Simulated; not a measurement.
# ScI3 (model cell, started as ReO3 type): from the cell to its phonons

How does ScI3 (model cell, started as ReO3 type) vibrate, and is this structure a minimum?

Program: an electronic-structure code. Level of theory: DFT PBEsol, scalar-relativistic, plane waves, PAW. Results are calculated unless marked as measured.

The structure was built from a prototype and need not be the compound's stable phase.

## 1. The starting structure

It takes space group Pm-3m (No. 221, cubic). Conventional cell: a = 5.713 Å, b = 5.713 Å, c = 5.713 Å, α = 90.00°, β = 90.00°, γ = 90.00°. Nearest to Sc lie 6 I at 2.86 Å. Nearest to I lie 2 Sc at 2.86 Å. Farther neighbours and most contacts between anions are not listed.

As a file:

```cif
data_structure
_symmetry_space_group_name_H-M 'Pm-3m'
_symmetry_Int_Tables_number 221
_cell_length_a 5.7133
_cell_length_b 5.7133
_cell_length_c 5.7133
_cell_angle_alpha 90.000
_cell_angle_beta 90.000
_cell_angle_gamma 90.000
_cell_volume 186.49
loop_
_atom_site_label
_atom_site_type_symbol
_atom_site_symmetry_multiplicity
_atom_site_Wyckoff_symbol
_atom_site_fract_x
_atom_site_fract_y
_atom_site_fract_z
_atom_site_occupancy
Sc1 Sc 1 a 0.00000 0.00000 0.00000 1
I1 I 3 d 0.50000 0.00000 0.00000 1
```

## 2. Relaxation

The cell and atoms are relaxed, since residual forces and stress would shift the frequencies.

The input, input.yaml:

```yaml
crystal:
  lattice:
    - [5.7133, 0.0, 0.0]
    - [0.0, 5.7133, 0.0]
    - [0.0, 0.0, 5.7133]
  atoms:
    - { symbol: Sc, position: [0.0, 0.0, 0.0] }
    - { symbol: I, position: [0.5, 0.0, 0.0] }
    - { symbol: I, position: [0.0, 0.5, 0.0] }
    - { symbol: I, position: [0.0, 0.0, 0.5] }
kpoints:
  mp_grid: { grid: [4, 4, 4] }
hamiltonian:
  xc: pbesol
scf:
  occupations: { method: gaussian, width: 0.02 }
output:
  forces: true
  stress: true
  eigenvalues: true
relax:
  adjacent_minimum: "off"
  f_tol: 0.005
  max_steps: 80
  cell: { stress_tol: 0.05 }
```

Command:

```console
$ dft run input.yaml --threads 4 --pin off --max-ram 7168MiB --backend cpu --events-out ev --progress --plain --runs-dir out
```

Numbers of over 12 decimals in the logs are rounded to 6 here.

Output:

```text
Engine: dft, x86_64-unknown-linux-gnu
Pseudopotentials: kind: paw
Pseudopotential: Sc, paw, valence charge 11, recommended cutoff 420 eV (normal), Sc.paw
Pseudopotential: I, paw, valence charge 17, recommended cutoff 420 eV (normal), I.paw
Functional definition: PBEsol
  exchange = pbesol_x
  correlation = pbesol_c
Crystal: 4 atoms, lattice volume = 186.492 Å³
Basis set: ecut = 420 eV, 3743 PW (Γ), exchange–correlation on 80×80×80 points (8 copies of the dense FFT grid, shifted against one another)
Bands: 38, of which v1, the nominal top of the filled ones, is band 31 counted from 1 (30 counted from 0)
Symmetry: 48 space group operations
Space group: Pm-3m (ITA 221), of the structure as read, at distance tolerance 5.7e-5 Å
k-points: 10 of 64
Non-local potential: Sc, projectors of the file, l = 0: 3, l = 1: 2, l = 2: 3, l = 3: 1
Non-local potential: I, projectors of the file, l = 0: 2, l = 1: 2, l = 2: 2, l = 3: 2
PAW form: soft (Blöchl's): semilocal exchange-correlation on the pseudo side does not see the compensation charge
PAW frozen core: Sc, regenerated for the run's functional, and the local potential with it (the file was generated under x = pbe(κ = 0.804, μ = 0.219515), c = pbe(β = 0.066725))
PAW frozen core: I, regenerated for the run's functional, and the local potential with it (the file was generated under x = pbe(κ = 0.804, μ = 0.219515), c = pbe(β = 0.066725))
PAW one-centre angular grid: Sc, 590 points (default); XC on 64 Gauss nodes
PAW one-centre angular grid: I, 590 points (default); XC on 64 Gauss nodes
Initial density: superposition of atomic densities (neutral atoms: chi_scale 0, normalization atom), corrected by the library's trained network
Initial wavefunctions: pseudopotential atomic-orbital guess
Functional: x = pbesol(κ = 0.804, μ = 0.123457), c = pbesol(β = 0.046)
SCF iter   1: F=—  HF=-24412.433777 eV  |F-HF|=—  |Δ(HF+E_count)|=         —  Δρ=2.24e-3  dr2=1.45e-2  ethr=1.77e-3  ⟨swp⟩=9.5  Hψ=1768  notcnv=0
preconditioner: auto → Resta (q_TF=auto, 2.271 Å⁻¹)  ε∞=4.0  [insulator: Δε(μ)=1.049 eV  Ē_g=7.636 eV  σ=0.020 eV  W_gap=1.00  n_scr=32 (ndim 8)  ℏωp=13.3 eV  f_vac=0.273  D(μ)=0.00/eV (n_scr^D=0)  ε∞_Penn≈4.0  vacuum switching on, ρ_ref=4.2e-3 e/Å³]
SCF iter   2: F=—  HF=-24412.430294 eV  |F-HF|=—  |Δ(HF+E_count)|=   3.48e-3  Δρ=1.35e-3  dr2=4.17e-3  ethr=2.35e-5  ⟨swp⟩=2.4  Hψ=550  notcnv=0  defer=22
SCF iter   3: F=—  HF=-24412.430754 eV  |F-HF|=—  |Δ(HF+E_count)|=   4.60e-4  Δρ=4.98e-4  dr2=5.54e-4  ethr=6.72e-6  ⟨swp⟩=2.0  Hψ=716  notcnv=0  defer=22
SCF iter   4: F=—  HF=-24412.430672 eV  |F-HF|=—  |Δ(HF+E_count)|=   8.20e-5  Δρ=1.66e-4  dr2=9.02e-5  ethr=8.93e-7  ⟨swp⟩=2.0  Hψ=716  notcnv=0  defer=22
SCF iter   5: F=—  HF=-24412.430722 eV  |F-HF|=—  |Δ(HF+E_count)|=   5.02e-5  Δρ=1.29e-4  dr2=5.02e-5  ethr=1.46e-7  ⟨swp⟩=2.0  Hψ=658  notcnv=0  defer=22
SCF iter   6: F=—  HF=-24412.430710 eV  |F-HF|=—  |Δ(HF+E_count)|=   1.18e-5  Δρ=3.16e-5  dr2=3.43e-6  ethr=8.10e-8  ⟨swp⟩=2.2  Hψ=648  notcnv=0  defer=22
SCF iter   7: F=—  HF=-24412.430715 eV  |F-HF|=—  |Δ(HF+E_count)|=   4.60e-6  Δρ=5.45e-6  dr2=1.82e-7  ethr=5.53e-9  ⟨swp⟩=3.0  Hψ=640  notcnv=0  defer=22
SCF iter   8: F=-24412.430715 eV  HF=-24412.430715 eV  |F-HF|=1.17e-8  |Δ(HF+E_count)|=   3.11e-7  Δρ=2.30e-6  dr2=1.97e-8  ethr=1.61e-10  ⟨swp⟩=11.8  Hψ=1510  notcnv=0
SCF 1 converged in 8 iterations: F = -24412.430715 eV  dr2 = 1.97e-8
  greatest PAW one-centre occupation: 0.999 electrons in one spin orbital (limit 2), on the I atom at site 3 (counted from 0), in its partial waves of l = 2
relax step   1: F+E_penalty+E_count = -24412.43071491 eV  Δ(F+E_penalty+E_count) = +0.000e0 eV  max|allowed force component| = 1.731e-29 eV/Å  Δτ_max = 0.0000 Å  P = -0.504 GPa  Ω = 186.492 Å³  (8 SCF iters, dr2 threshold 1.00e-7 eV, accepted)
Crystal: 4 atoms, lattice volume = 182.904 Å³
Basis set: ecut = 420 eV, 3575 PW (Γ), exchange–correlation on 80×80×80 points (8 copies of the dense FFT grid, shifted against one another)
Initial density: handed on by an earlier stage of this run
Initial wavefunctions: those handed on with the density
iter 1 solved again at ethr=2.42e-5 eV; its pass at ethr=3.10e-3 eV (dr2=1.50e-2 eV) is discarded
SCF iter   1: F=—  HF=-24412.440017 eV  |F-HF|=—  |Δ(HF+E_count)|=         —  Δρ=1.61e-3  dr2=1.52e-2  ethr=2.42e-5  ⟨swp⟩=2.4  Hψ=1991  notcnv=0
preconditioner: auto → Resta (q_TF=auto, 2.278 Å⁻¹)  ε∞=4.1  [insulator: Δε(μ)=0.994 eV  Ē_g=7.689 eV  σ=0.020 eV  W_gap=1.00  n_scr=32 (ndim 8)  ℏωp=13.5 eV  f_vac=0.265  D(μ)=0.00/eV (n_scr^D=0)  ε∞_Penn≈4.1]
SCF iter   2: F=—  HF=-24412.437081 eV  |F-HF|=—  |Δ(HF+E_count)|=   2.94e-3  Δρ=6.76e-4  dr2=9.23e-4  ethr=2.42e-5  ⟨swp⟩=3.1  Hψ=607  notcnv=0
SCF iter   3: F=—  HF=-24412.436860 eV  |F-HF|=—  |Δ(HF+E_count)|=   2.21e-4  Δρ=2.30e-4  dr2=2.74e-4  ethr=1.49e-6  ⟨swp⟩=2.0  Hψ=640  notcnv=0
SCF iter   4: F=—  HF=-24412.436694 eV  |F-HF|=—  |Δ(HF+E_count)|=   1.66e-4  Δρ=5.55e-5  dr2=2.64e-5  ethr=4.42e-7  ⟨swp⟩=2.0  Hψ=496  notcnv=0
SCF iter   5: F=—  HF=-24412.436693 eV  |F-HF|=—  |Δ(HF+E_count)|=   4.35e-7  Δρ=1.66e-5  dr2=1.78e-6  ethr=4.26e-8  ⟨swp⟩=2.0  Hψ=545  notcnv=0
SCF iter   6: F=-24412.436694 eV  HF=-24412.436694 eV  |F-HF|=2.48e-8  |Δ(HF+E_count)|=   1.11e-6  Δρ=5.30e-6  dr2=1.18e-7  ethr=6.45e-10  ⟨swp⟩=7.8  Hψ=1568  notcnv=0
SCF 2 converged in 6 iterations: F = -24412.436694 eV  dr2 = 1.18e-7
  greatest PAW one-centre occupation: 0.999 electrons in one spin orbital (limit 2), on the I atom at site 2 (counted from 0), in its partial waves of l = 2
relax step   2: F+E_penalty+E_count = -24412.43669445 eV  Δ(F+E_penalty+E_count) = -5.980e-3 eV  max|allowed force component| = 6.672e-30 eV/Å  Δτ_max = 0.0000 Å  P = +0.011 GPa  Ω = 182.904 Å³  energy of the carried Pulay correction = +3.431e-4 eV  (6 SCF iters, dr2 threshold 4.00e-7 eV, accepted)
Initial wavefunctions: pseudopotential atomic-orbital guess (no wavefunctions were taken with the density)
iter 1 solved again at ethr=4.14e-7 eV; its pass at ethr=3.10e-3 eV (dr2=2.57e-4 eV) is discarded
SCF iter   1: F=—  HF=-24412.436389 eV  |F-HF|=—  |Δ(HF+E_count)|=         —  Δρ=1.55e-5  dr2=2.11e-7  ethr=4.14e-7  ⟨swp⟩=3.2  Hψ=2700  notcnv=0
eigensolver tolerance schedule: the retry pair's looser diagonalisation over-reported the residual by 1216.15 of it (diagonalisation noise at 0.19 of the residual, at the tolerance the schedule requests for it); recorded, not acted on — ethr = c·dr2/N_el stays at c = 1.0e-1
preconditioner: auto → Resta (q_TF=auto, 2.278 Å⁻¹)  ε∞=4.0  [insulator: Δε(μ)=1.084 eV  Ē_g=7.744 eV  σ=0.020 eV  W_gap=1.00  n_scr=32 (ndim 8)  ℏωp=13.5 eV  f_vac=0.267  D(μ)=0.00/eV (n_scr^D=0)  ε∞_Penn≈4.0]
SCF iter   2: F=—  HF=-24412.436318 eV  |F-HF|=—  |Δ(HF+E_count)|=   7.11e-5  Δρ=8.06e-6  dr2=8.17e-8  ethr=3.40e-10  ⟨swp⟩=3.0  Hψ=784  notcnv=0
SCF iter   3: F=—  HF=-24412.436318 eV  |F-HF|=—  |Δ(HF+E_count)|=   1.24e-8  Δρ=3.72e-6  dr2=3.09e-8  ethr=1.32e-10  ⟨swp⟩=2.2  Hψ=506  notcnv=0
SCF iter   4: F=—  HF=-24412.436318 eV  |F-HF|=—  |Δ(HF+E_count)|=   1.99e-9  Δρ=9.83e-7  dr2=5.60e-9  ethr=4.98e-11  ⟨swp⟩=2.0  Hψ=452  notcnv=0
SCF iter   5: F=—  HF=-24412.436318 eV  |F-HF|=—  |Δ(HF+E_count)|=   2.11e-9  Δρ=3.79e-7  dr2=7.13e-10  ethr=9.03e-12  ⟨swp⟩=2.0  Hψ=452  notcnv=0
SCF iter   6: F=-24412.436318 eV  HF=-24412.436318 eV  |F-HF|=1.82e-11  |Δ(HF+E_count)|=  4.37e-10  Δρ=6.24e-8  dr2=1.24e-11  ethr=1.00e-12  ⟨swp⟩=4.9  Hψ=1570  notcnv=0
SCF 3 converged in 6 iterations: F = -24412.436318 eV  dr2 = 1.24e-11
  greatest PAW one-centre occupation: 0.999 electrons in one spin orbital (limit 2), on the I atom at site 1 (counted from 0), in its partial waves of l = 2
relax step   3: F+E_penalty+E_count = -24412.43631792 eV  Δ(F+E_penalty+E_count) = +3.765e-4 eV  max|allowed force component| = 1.196e-29 eV/Å  Δτ_max = 0.0000 Å  P = +0.011 GPa  Ω = 182.904 Å³  stress off target by 1.10e-2 GPa  SCF on the basis re-selected at this cell (its energy is not comparable with the rows above)  (6 SCF iters)
basis re-selected at this cell: Δ(F+E_penalty+E_count) = +3.765e-4 eV, ΔP = +0.000 GPa vs the last step (what re-selecting the basis moved, of the pressure what is left beyond the Pulay correction that the steps carried, after the strain that the cell walked since its last selection, with what the two solves' SCF thresholds leave and, on support functions, any second-order correction that the steps lacked; it is no m [...]
SCF converged after 6 iterations
Free energy (F): -24412.436318 eV
Harris-Foulkes:  -24412.436318 eV  (|F-HF|=1.82e-11)
Internal energy: -24412.436318 eV  (E = F + TS)
E sigma→0 (E₀):  -24412.436318 eV
Fermi energy:    3.911932 eV
--- Per-component energies (eV) ---
  E_band       = -1490.790538
  E_kinetic    = 828.253528
  E_local      = -8663.433880  (includes V_loc(G=0)·N_el)
  E_nonlocal   = -183.081001
  E_hartree    = 4204.796276
  E_xc         = -484.246863
  E_vxc        = -513.054961  (∫ρ·V_xc dr)
  E_paw        = -15142.823937  (= ΣΔE_a)
  E_vpaw       = -1369.066748  (= ΣTr[D̂ρ^β])
  E_aug_tail   = 0.000087  (compensation charges beyond the density's cutoff)
  E_ewald      = -4973.265979
  E_core_change = 1.365451  (= ΣΔE_core)
  E_smearing   = -0.000000  (= −TS)
  E_closure    = 0.000000  (closes the sum)
  Σ components = -24412.436318   (vs F -24412.436318, Δ=0.00e0)
--- Forces (eV/Å), atoms counted from 1 ---
  atom   1  Sc    -0.00000000     0.00000000    -0.00000000
  atom   2  I     -0.00000000     0.00000000     0.00000000
  atom   3  I      0.00000000     0.00000000    -0.00000000
  atom   4  I      0.00000000    -0.00000000     0.00000000
  max |Σ_I F_I| component: 1.10e-29 eV/Å
--- Stress (GPa, compression-positive) ---
        0.011017      -0.000000       0.000000
       -0.000000       0.011017       0.000000
        0.000000       0.000000       0.011017
  P = ⅓ Tr σ = 0.0110 GPa (0.110 kbar)
--- Band table (eV; the first three rows and the last of 10) ---
  k-point 0: bands = [... 27 lower, 2.4248, 2.7967, 2.7967, 2.7967, 4.4538, 4.4538, 4.4538, 5.2375, ... 3 higher]
  k-point 1: bands = [... 27 lower, 2.0672, 2.3240, 2.6730, 2.6730, 4.4623, 5.0367, 5.0367, 5.2388, ... 3 higher]
  k-point 2: bands = [... 27 lower, 1.6258, 2.2292, 2.6586, 2.6586, 4.4708, 5.2401, 5.5047, 5.5047, ... 3 higher]
  k-point 9: bands = [... 27 lower, 0.6006, 3.3700, 3.3700, 3.3700, 5.7264, 5.7264, 5.7264, 8.0458, ... 3 higher]
--- Relaxed structure (2 steps of the walk, 2 accepted, 1 SCFs on fresh bases) ---
  F+E_penalty+E_count = -24412.43631792 eV   max|allowed force component| = 1.196e-29 eV/Å   (the final SCF, on the basis selected at the relaxed cell)
  cell:  # Å, volume = 182.9042 Å³
    - [5.676420, 0, 0]
    - [0, 5.676420, 0.0]
    - [0, 0.0, 5.676420]
  atoms:
    - { symbol: Sc, position: [0, 0, 0] }
    - { symbol: I, position: [0.5, 0, 0] }
    - { symbol: I, position: [0, 0.5, 0] }
    - { symbol: I, position: [0, 0, 0.5] }
```

Run time: 2.3 s. Hardware: 4 threads of Intel Xeon 6975P-C (Granite Rapids), shared host; peak memory 0.6 GiB; 7.8 s of CPU time.

Relaxation path:

```
step  energy less that of the first step (eV)  largest force component (eV/Å)  pressure (GPa)  volume (Å³)
   1                                   0.0000                          0.0000           -0.50       186.49
   2                                  -0.0060                          0.0000            0.01       182.90
  3*                                  -0.0056                          0.0000            0.01       182.90
```

Relaxation steps marked * repeat the geometry before them on a plane-wave basis chosen anew for their cell, so energy and pressure can jump there.

The run keeps the 48 symmetry operations that it works with, so distortions that break them were not tested.

```
conventional cell, symmetrised  before  after  change
                         a (Å)   5.713  5.676  -0.6 %
                         b (Å)   5.713  5.676  -0.6 %
                         c (Å)   5.713  5.676  -0.6 %
              volume (Å³/atom)   46.62  45.73  -1.9 %
```

This step gave:

```
pressure           : 0.01102 GPa
gap on the k-mesh  : 1.084 eV
volume per atom    : 45.73 Å³
direct gap on mesh : 1.657 eV
```

In this step the volume went from 46.62 to 45.73 Å³/atom.

## 3. Tight relaxation, k-mesh 4×4×4

Phonons need a cell at rest on their own settings, so the relaxation is repeated with tight tolerances on forces and stress on the k mesh and occupations of the first response run.

input.yaml, the sections that differ from step 2:

```yaml
crystal:
  lattice:
    - [5.6764204409, 0.0, 0.0]
    - [0.0, 5.6764204409, 0.0]
    - [0.0, 0.0, 5.6764204409]
  atoms:
    - { symbol: Sc, position: [0.0, 0.0, 0.0] }
    - { symbol: I, position: [0.5, 0.0, 0.0] }
    - { symbol: I, position: [0.0, 0.5, 0.0] }
    - { symbol: I, position: [0.0, 0.0, 0.5] }
scf:
  occupations: { method: fixed }
relax:
  adjacent_minimum: "off"
  f_tol: 0.001
  max_steps: 60
  cell: { stress_tol: 0.01 }
# kpoints, hamiltonian, output: as in step 2
```

Output:

```text
[...]
Crystal: 4 atoms, lattice volume = 182.904 Å³
Basis set: ecut = 420 eV, 3575 PW (Γ), exchange–correlation on 80×80×80 points (8 copies of the dense FFT grid, shifted against one another)
Bands: 38, of which v1, the nominal top of the filled ones, is band 31 counted from 1 (30 counted from 0)
Symmetry: 48 space group operations
[...]
k-points: 10 of 64
[...]
k-point 9: bands = [... 27 lower, 0.5973, 3.3655, 3.3655, 3.3655, 5.7210, 5.7210, 5.7210, 8.0386, ... 3 higher]
--- Relaxed structure (2 steps of the walk, 2 accepted, 1 SCFs on fresh bases) ---
[...]
cell:  # Å, volume = 182.9816 Å³
    - [5.677221, 0, 0]
    - [0, 5.677221, 0.0]
    - [0, 0.0, 5.677221]
  atoms:
    - { symbol: Sc, position: [0, 0, 0] }
    - { symbol: I, position: [0.5, 0, 0] }
    - { symbol: I, position: [0, 0.5, 0] }
    - { symbol: I, position: [0, 0, 0.5] }
[key lines of the parts left out:]
SCF converged after 10 iterations
Free energy (F): -24412.436313 eV
Fermi energy:    3.365496 eV
P = ⅓ Tr σ = -0.0007 GPa (-0.007 kbar)
```

It took 2.4 s on 4 threads; peak memory 0.6 GiB.

Little changed from the start: no atom moved by 0.005 Å and no cell edge by 0.1 %.

This step gave:

```
pressure        : -6.72e-4 GPa
volume per atom : 45.75 Å³
```

The forces vanish by symmetry and the pressure is -0.001 GPa, within the tolerances set. The cell now holds 45.75 Å³/atom.

## 4. A first phonon run

The phonons are first tried on the mesh that the gap suggested.

The input, input.yaml:

```yaml
crystal:
  lattice:
    - [5.6772206803, 0.0, 0.0]
    - [0.0, 5.6772206803, 0.0]
    - [0.0, 0.0, 5.6772206803]
  atoms:
    - { symbol: Sc, position: [0.0, 0.0, 0.0] }
    - { symbol: I, position: [0.5, 0.0, 0.0] }
    - { symbol: I, position: [0.0, 0.5, 0.0] }
    - { symbol: I, position: [0.0, 0.0, 0.5] }
kpoints:
  mp_grid: { grid: [4, 4, 4] }
hamiltonian:
  xc: pbesol
scf:
  occupations: { method: fixed }
output:
  eigenvalues: true
phonons:
  method: dfpt
  dielectric: true
  rigid_motions: translations
  raman: true
```

Output:

```text
[...]
Crystal: 4 atoms, lattice volume = 182.982 Å³
Basis set: ecut = 420 eV, 3575 PW (Γ), exchange–correlation on 80×80×80 points (8 copies of the dense FFT grid, shifted against one another)
Bands: 38, of which v1, the nominal top of the filled ones, is band 31 counted from 1 (30 counted from 0)
Symmetry: 48 space group operations
k-points: 30 of 64 (irreducible under 2 space group operations, time reversal used)
[...]
optical modes at Γ + LO–TO along q̂ = [0.0000, 0.0000, 1.0000]:
      ω (cm⁻¹)  modes    IR ((D/Å)²/amu)  static Raman (Å⁴/amu)  depolarisation
[...]
29.80      3             0.0000                 0.0000               —
         65.22      1             0.4921                 0.0000               —
        134.79      2            31.1022                 0.0000               —
        236.14      1            20.8097                 0.0000               —
[key lines of the parts left out:]
SCF converged after 9 iterations
Free energy (F): -24412.436313 eV
Fermi energy:    3.365497 eV
```

Run time: 1.7 min. Hardware: 4 threads; peak memory 1.7 GiB; 6.2 min of CPU time.

Numbers from this step:

```yaml
sum_rule_residual_before_enforcement: 1.64e-4 eV/Å²
miss_of_the_charge_sum_rule: 0.01658 e
estimated_error_of_the_dielectric_tensor: 0.01889
estimated_error_of_the_born_charges: 0.03216 e
point_group: m-3m
highest_optical_mode_at_the_zone_centre_no_lo_to_term: 134.8 cm⁻¹
lowest_optical_zone_centre_mode: 27.18 cm⁻¹
mean_high_frequency_dielectric_constant: 6.04
largest_born_charge_third_of_the_trace: 5.775 e
mean_static_dielectric_constant: 106.7
top_of_the_zone_centre_spectrum_with_the_field: 236.1 cm⁻¹
```

The highest optical mode at Γ without the field comes at 134.8 cm⁻¹, but the log warns of the mesh: “the force constants stand on the 4×4×4 k-mesh, whose period is 11.03 times the interband length at k = (0.0000, 0.0000, 0.0000), direct gap 1.657 eV, under 14: take them and everything formed from them as unconverged”.

## 5. Relaxing to small forces for the phonons, k-mesh 6×6×6

The k mesh is raised to 6×6×6 since a zone-centre run on the first mesh warned that it was too coarse for the force constants, and the cell is relaxed again on it.

input.yaml, the sections that differ from step 4:

```yaml
kpoints:
  mp_grid: { grid: [6, 6, 6] }
output:
  forces: true
  stress: true
  eigenvalues: true
relax:
  adjacent_minimum: "off"
  f_tol: 0.001
  max_steps: 60
  cell: { stress_tol: 0.01 }
# crystal, hamiltonian, scf: as in step 4
# phonons: removed
```

Output:

```text
[...]
Crystal: 4 atoms, lattice volume = 182.982 Å³
Basis set: ecut = 420 eV, 3575 PW (Γ), exchange–correlation on 80×80×80 points (8 copies of the dense FFT grid, shifted against one another)
Bands: 38, of which v1, the nominal top of the filled ones, is band 31 counted from 1 (30 counted from 0)
Symmetry: 48 space group operations
[...]
k-points: 20 of 216
[...]
--- Relaxed structure (2 steps of the walk, 2 accepted, 1 SCFs on fresh bases) ---
[...]
cell:  # Å, volume = 182.8878 Å³
    - [5.676251, 0, 0]
    - [0, 5.676251, 0.0]
    - [0, 0.0, 5.676251]
  atoms:
    - { symbol: Sc, position: [0, 0, 0] }
    - { symbol: I, position: [0.500000, 0, 0] }
    - { symbol: I, position: [0, 0.500000, 0] }
    - { symbol: I, position: [0, 0, 0.500000] }
[key lines of the parts left out:]
SCF converged after 10 iterations
Free energy (F): -24412.441837 eV
Fermi energy:    3.370011 eV
P = ⅓ Tr σ = 0.0006 GPa (0.006 kbar)
```

Elapsed: 4.3 s, on 4 threads; peak memory 0.62 GiB.

Little changed from the start: no atom moved by 0.005 Å and no cell edge by 0.1 %.

This step gave:

- pressure: 6.01e-4 GPa
- gap on the k-mesh: 1.092 eV
- volume per atom: 45.72 Å³
- direct gap on mesh: 1.665 eV

The forces vanish by symmetry and the pressure is 0.001 GPa, within the tolerances set. The cell now holds 45.72 Å³/atom.

(Continued in part 2 of 2.)

[Logs are printed without paths, hosts, clocks, repeated set-up lines and the standing remarks that a program may print on its own settings, such as how far it seeks lower states.]

[Hosts, paths, dates, database ids (printed as entryN), source tags and the programs' standing remarks are cut or masked in the printed files.]
